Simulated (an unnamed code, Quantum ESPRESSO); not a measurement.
# The work function of Rh(111), 5 layers, one monolayer of Cu on top sites, level by level, part 2 of 8

How much energy does it take to lift an electron out of Rh(111), 5 layers, one monolayer of Cu on top sites, and how far do the settings matter?

Quantum ESPRESSO 7.5; plane-wave DFT, PBE, GBRV ultrasoft pseudopotentials; geometry and cross-check by the unnamed code with PAW datasets.

So far. Step 2 (Relaxation with the unnamed code): The relaxation lowers the energy by 16 meV an atom. Held were the atoms numbered 1, 2 and 3; the forces quoted are those on the free ones.

**3. Self-consistent run**

A dipole correction (tefield, dipfield, eamp = 0) lets each face keep its own vacuum level; its ramp sits in the vacuum at emaxpos, and symmetry is switched off.

Level of this step: plane-wave DFT, PBE, GBRV ultrasoft pseudopotentials (Quantum ESPRESSO 7.5).

Input file scf.in:

```
&control
  prefix = 'scf'
  outdir = './out'
  pseudo_dir = './pseudo'
  calculation = 'scf'
  tprnfor = .true.
  tefield = .true.
  dipfield = .true.
/
&system
  ibrav = 0
  nat = 6
  ntyp = 2
  ecutwfc = 40
  ecutrho = 200
  occupations = 'smearing'
  smearing = 'mv'
  degauss = 0.02
  edir = 3
  emaxpos = 0.97
  eopreg = 0.04
  eamp = 0.0
/
&electrons
  conv_thr = 1e-07
  mixing_beta = 0.4
  electron_maxstep = 120
  mixing_mode = 'local-TF'
/
ATOMIC_SPECIES
  Rh  102.9055  rh_pbe_v1.4.uspp.F.UPF
  Cu  63.5460  cu_pbe_v1.2.uspp.F.UPF
CELL_PARAMETERS angstrom
  2.68700576847903 -0.00000000002887 0.00000000000000
  1.34350288426451 2.32701525560373 0.00000000000000
  0.00000000000000 0.00000000000000 27.77572409170000
ATOMIC_POSITIONS crystal
  Rh  0.666666666667 0.666666666667 0.298822092700
  Rh  0.000000000000 0.000000000000 0.377809449300
  Rh  0.333333333333 0.333333333333 0.456796805900
  Rh  0.666666666667 0.666666666667 0.537130952435
  Rh  0.000000000000 0.000000000000 0.615713523348
  Cu  -0.000000000000 0.000000000000 0.705209151529
K_POINTS automatic
  12 12 1 0 0 0
```

The run is started by

```bash
$ OMP_NUM_THREADS=1 mpirun -n 4 pw.x -nk 4 -in scf.in > scf.out
```

Output:

```text
Program PWSCF v.7.5 starts
[citation notice left out]

     Parallel version (MPI & OpenMP), running on       4 processor cores
     Number of MPI processes:                 4
     Threads/MPI process:                     1

     MPI processes distributed on     1 nodes
[...]
Current dimensions of program PWSCF are:
     Max number of different atomic species (ntypx) = 10
     Max number of k-points (npk) =  40000
     Max angular momentum in pseudopotentials (lmaxx) =  4
     Presently no symmetry can be used with electric field

     K-points division:     npool     =       4
     Subspace diagonalization in iterative solution of the eigenvalue problem:
     a serial algorithm will be used

     G-vector sticks info
     --------------------
     sticks:   dense  smooth     PW     G-vecs:    dense   smooth      PW
     Sum         361     283     97                56109    39961    8117

     Using Slab Decomposition

     bravais-lattice index     =            0
     lattice parameter (alat)  =       5.0777  a.u.
     unit-cell volume          =    1172.0060 (a.u.)^3
     number of atoms/cell      =            6
     number of atomic types    =            2
     number of electrons       =        94.00
     number of Kohn-Sham states=           56
     kinetic-energy cutoff     =      40.0000  Ry
     charge density cutoff     =     200.0000  Ry
     scf convergence threshold =      1.0E-07
     mixing beta               =       0.4000
     number of iterations used =            8  local-TF  mixing
     Exchange-correlation= SLA  PW   PBE  PBE
                           (   1   4   3   4   0   0   0)

[...]
PseudoPot. # 1 for Rh read from file:
     ./pseudo/rh_pbe_v1.4.uspp.F.UPF
     Pseudo is Ultrasoft + core correction, Zval = 15.0
     Generated by new atomic code, or converted to UPF format
     Using radial grid of  969 points,  7 beta functions with:
                l(1) =   0
                l(2) =   0
                l(3) =   1
                l(4) =   1
                l(5) =   2
                l(6) =   2
                l(7) =   2
     Q(r) pseudized with  8 coefficients,  rinner =    1.200   1.200   1.200
                                                       1.200   1.200

     PseudoPot. # 2 for Cu read from file:
     ./pseudo/cu_pbe_v1.2.uspp.F.UPF
     Pseudo is Ultrasoft + core correction, Zval = 19.0
     Generated by new atomic code, or converted to UPF format
     Using radial grid of  867 points,  6 beta functions with:
                l(1) =   0
                l(2) =   0
                l(3) =   1
                l(4) =   1
                l(5) =   2
                l(6) =   2
     Q(r) pseudized with  8 coefficients,  rinner =    1.150   1.150   1.150
[...]

     Initial potential from superposition of free atoms

     starting charge      90.4995, renormalised to      94.0000

     negative rho (up, down):  3.001E-01 0.000E+00

     Adding external electric field

     Computed dipole along edir(3) :
        Dipole                3.9535 Ry au,         10.0487 Debye
        Dipole field          0.0424 Ry au,

        Potential amp.       -4.2719 Ry
        Total length         50.3890 bohr

     Starting wfcs are   73 randomized atomic wfcs

     Self-consistent Calculation

     iteration #  1     ecut=    40.00 Ry     beta= 0.40
     Davidson diagonalization with overlap
     ethr =  1.00E-02,  avg # of iterations = 12.5

     negative rho (up, down):  1.623E+00 0.000E+00

     Adding external electric field

     Computed dipole along edir(3) :
        Dipole              -45.2829 Ry au,       -115.0977 Debye
        Dipole field         -0.4855 Ry au,

        Potential amp.       48.9305 Ry
        Total length         50.3890 bohr

     total energy              =    -468.96245754 Ry
     estimated scf accuracy    <   10307.49010273 Ry

     iteration #  2     ecut=    40.00 Ry     beta= 0.40
[...]
c_bands:  1 eigenvalues not converged
     c_bands:  3 eigenvalues not converged
     c_bands:  1 eigenvalues not converged
     c_bands:  2 eigenvalues not converged
     c_bands:  1 eigenvalues not converged
     c_bands:  1 eigenvalues not converged
[...]
negative rho (up, down):  1.456E+00 0.000E+00

[...]
Dipole               10.1112 Ry au,         25.7000 Debye
[...]
total energy              =     -25.73709365 Ry
     estimated scf accuracy    <   87267.33528067 Ry

[...]
iteration #119     ecut=    40.00 Ry     beta= 0.40
[...]
negative rho (up, down):  1.069E+00 0.000E+00

[...]
Dipole               -0.6033 Ry au,         -1.5334 Debye
[...]
total energy              =   -1261.30515855 Ry
     estimated scf accuracy    <    1238.60973283 Ry

     iteration #120     ecut=    40.00 Ry     beta= 0.40
[...]
negative rho (up, down):  9.120E-01 0.000E+00

[...]
Dipole               -1.3278 Ry au,         -3.3750 Debye
[...]
total energy              =   -1258.83540001 Ry
     estimated scf accuracy    <     478.43506953 Ry

     End of self-consistent calculation

     convergence NOT achieved after 120 iterations: stopping

[...]
=------------------------------------------------------------------------------=
   JOB DONE.
=------------------------------------------------------------------------------=
[key lines of the parts left out:]
Dipole field         -0.0142 Ry au,
```

The run ended without convergence. The estimated SCF accuracy went from 1.03e+04 Ry in the first cycle kept to 9.37 Ry at best and 478 Ry in the last.

More iterations help only where the error still falls; otherwise the mixing, the start or the set-up has to change.

**4. SCF with pw.x, with startingpot = atomic**

A first try, with the settings that serve most slabs.

Input file esm.try.in:

```
&control
  prefix = 'esm'
  outdir = './out'
  pseudo_dir = './pseudo'
  calculation = 'scf'
  tprnfor = .true.
/
&system
  ibrav = 0
  nat = 6
  ntyp = 2
  ecutwfc = 40
  ecutrho = 200
  occupations = 'smearing'
  smearing = 'mv'
  degauss = 0.02
  assume_isolated = 'esm'
  esm_bc = 'bc1'
/
&electrons
  conv_thr = 1e-07
  mixing_beta = 0.4
  electron_maxstep = 120
  mixing_mode = 'local-TF'
/
ATOMIC_SPECIES
  Rh  102.9055  rh_pbe_v1.4.uspp.F.UPF
  Cu  63.5460  cu_pbe_v1.2.uspp.F.UPF
CELL_PARAMETERS angstrom
  2.68700576847903 -0.00000000002887 0.00000000000000
  1.34350288426451 2.32701525560373 0.00000000000000
  0.00000000000000 0.00000000000000 27.77572409170000
ATOMIC_POSITIONS crystal
  Rh  0.666666666667 0.666666666667 -0.203193529414
  Rh  0.000000000000 0.000000000000 -0.124206172814
  Rh  0.333333333333 0.333333333333 -0.045218816214
  Rh  0.666666666667 0.666666666667 0.035115330321
  Rh  0.000000000000 0.000000000000 0.113697901234
  Cu  -0.000000000000 0.000000000000 0.203193529414
K_POINTS automatic
  12 12 1 0 0 0
```

The run is started by

```bash
$ OMP_NUM_THREADS=1 mpirun -n 4 pw.x -nk 4 -in esm.try.in > esm.try.out
```

Output:

```text
[banner, memory and clock lines left out]
Program PWSCF v.7.5 starts

          URL

     Message from routine setup:
     using ibrav=0 with symmetry is DISCOURAGED, use correct ibrav instead

     G-vector sticks info

     bravais-lattice index     =            0
     lattice parameter (alat)  =       5.0777  a.u.
     unit-cell volume          =    1172.0060 (a.u.)^3
     number of atoms/cell      =            6
     number of atomic types    =            2
     number of electrons       =        94.00
     number of Kohn-Sham states=           56
     kinetic-energy cutoff     =      40.0000  Ry
     charge density cutoff     =     200.0000  Ry
     scf convergence threshold =      1.0E-07
     mixing beta               =       0.4000
     number of iterations used =            8  local-TF  mixing
     Exchange-correlation= SLA  PW   PBE  PBE
                           (   1   4   3   4   0   0   0)

     Effective Screening Medium Method
     Boundary Conditions: Vacuum-Slab-Vacuum
     total charge in unit cell        =   0.0000
     grid points for fit at edges     =        4

     celldm(1)=   5.077705  celldm(2)=   0.000000  celldm(3)=   0.000000
     celldm(4)=   0.000000  celldm(5)=   0.000000  celldm(6)=   0.000000

     crystal axes: (cart. coord. in units of alat)
               a(1) = (   1.000000  -0.000000   0.000000 )
               a(2) = (   0.500000   0.866025   0.000000 )
               a(3) = (   0.000000   0.000000  10.337054 )

     reciprocal axes: (cart. coord. in units 2 pi/alat)
               b(1) = (  1.000000 -0.577350  0.000000 )
               b(2) = (  0.000000  1.154701 -0.000000 )
               b(3) = ( -0.000000  0.000000  0.096739 )

     PseudoPot. # 1 for Rh read from file:
     ./pseudo/rh_pbe_v1.4.uspp.F.UPF
     Pseudo is Ultrasoft + core correction, Zval = 15.0
     Generated by new atomic code, or converted to UPF format
     Using radial grid of  969 points,  7 beta functions with:
                l(1) =   0
                l(2) =   0
                l(3) =   1
                l(4) =   1
                l(5) =   2
                l(6) =   2
                l(7) =   2
     Q(r) pseudized with  8 coefficients,  rinner =    1.200   1.200   1.200
                                                       1.200   1.200

     PseudoPot. # 2 for Cu read from file:
     ./pseudo/cu_pbe_v1.2.uspp.F.UPF
     Pseudo is Ultrasoft + core correction, Zval = 19.0
     Generated by new atomic code, or converted to UPF format
     Using radial grid of  867 points,  6 beta functions with:
                l(1) =   0
                l(2) =   0
                l(3) =   1
                l(4) =   1
                l(5) =   2
                l(6) =   2
     Q(r) pseudized with  8 coefficients,  rinner =    1.150   1.150   1.150
                                                       1.150   1.150

[...]
ethr =  1.00E-02,  avg # of iterations = 26.7

     negative rho (up, down):  3.379E+00 0.000E+00

     total energy              =   -1119.56656515 Ry
     estimated scf accuracy    <   26273.15933866 Ry

     iteration #  4     ecut=    40.00 Ry     beta= 0.40
     Davidson diagonalization with overlap
     c_bands:  2 eigenvalues not converged
     c_bands:  4 eigenvalues not converged
     c_bands:  5 eigenvalues not converged
     c_bands:  1 eigenvalues not converged
     c_bands:  5 eigenvalues not converged
     ethr =  1.00E-02,  avg # of iterations = 40.1

     negative rho (up, down):  4.372E+00 0.000E+00

     total energy              =   -1409.32453736 Ry
     estimated scf accuracy    <    8956.29047815 Ry

     iteration #  5     ecut=    40.00 Ry     beta= 0.40
     Davidson diagonalization with overlap
     c_bands:  5 eigenvalues not converged
     c_bands:  3 eigenvalues not converged
     ethr =  1.00E-02,  avg # of iterations = 23.1

     negative rho (up, down):  5.331E+00 0.000E+00

     total energy              =   -2298.07281309 Ry
     estimated scf accuracy    <   13853.60800627 Ry

     iteration #  6     ecut=    40.00 Ry     beta= 0.40
     Davidson diagonalization with overlap
     c_bands:  4 eigenvalues not converged
     c_bands:  2 eigenvalues not converged
     ethr =  1.00E-02,  avg # of iterations = 44.1

     negative rho (up, down):  7.127E+00 0.000E+00

     total energy              =   -4681.56742940 Ry
     estimated scf accuracy    <   38738.50620049 Ry

     iteration #  7     ecut=    40.00 Ry     beta= 0.40
     Davidson diagonalization with overlap
     c_bands:  3 eigenvalues not converged
     c_bands:  1 eigenvalues not converged
     ethr =  1.00E-02,  avg # of iterations = 18.2

     negative rho (up, down):  1.350E+01 0.000E+00

     total energy              =   -2338.32723906 Ry
     estimated scf accuracy    <   39942.65869827 Ry

     iteration #  8     ecut=    40.00 Ry     beta= 0.40
     Davidson diagonalization with overlap
     ethr =  1.00E-02,  avg # of iterations = 14.9

     negative rho (up, down):  6.621E+00 0.000E+00

     total energy              =   -4649.93061151 Ry
     estimated scf accuracy    <   34637.64721907 Ry

     iteration #  9     ecut=    40.00 Ry     beta= 0.40
     Davidson diagonalization with overlap
     c_bands:  1 eigenvalues not converged
     c_bands:  1 eigenvalues not converged
     ethr =  1.00E-02,  avg # of iterations = 16.4

     negative rho (up, down):  2.400E+01 0.000E+00

     total energy              =   -9650.43399678 Ry
     estimated scf accuracy    <   39083.12924424 Ry

     iteration # 10     ecut=    40.00 Ry     beta= 0.40
     Davidson diagonalization with overlap
     ethr =  1.00E-02,  avg # of iterations =  3.5

     negative rho (up, down):  2.395E+01 0.000E+00

     total energy              =   -9935.97110027 Ry
     estimated scf accuracy    <   38213.46688412 Ry

     iteration # 11     ecut=    40.00 Ry     beta= 0.40
     Davidson diagonalization with overlap
     ethr =  1.00E-02,  avg # of iterations =  1.2

     negative rho (up, down):  6.960E+01 0.000E+00

     total energy              =  -10048.26336212 Ry
     estimated scf accuracy    <   38619.44236914 Ry

     iteration # 12     ecut=    40.00 Ry     beta= 0.40
     Davidson diagonalization with overlap
[MPI's abort notice left out]

"abort". This may have caused other processes in the application to be
terminated by signals sent by prterun (as reported here).
```

This try failed: “exit 1”.

The message is a late symptom: the SCF loop had diverged, with an estimated accuracy of 3.86e+04 Ry in its last cycle.

(Part 2 of 8 ends here.)

[Logs are printed without paths, hosts, clocks, repeated set-up lines and the standing remarks that a program may print on its own settings, such as how far it seeks lower states.]

[Hosts, paths, dates, database ids (printed as entryN), source tags and the programs' standing remarks are cut or masked in the printed files.]

[Maps of the electrostatic potential energy from the unnamed code leave out the sawtooth potential of an applied field or a dipole correction, so their vacuum need not be flat; planar profiles and work functions include it.]
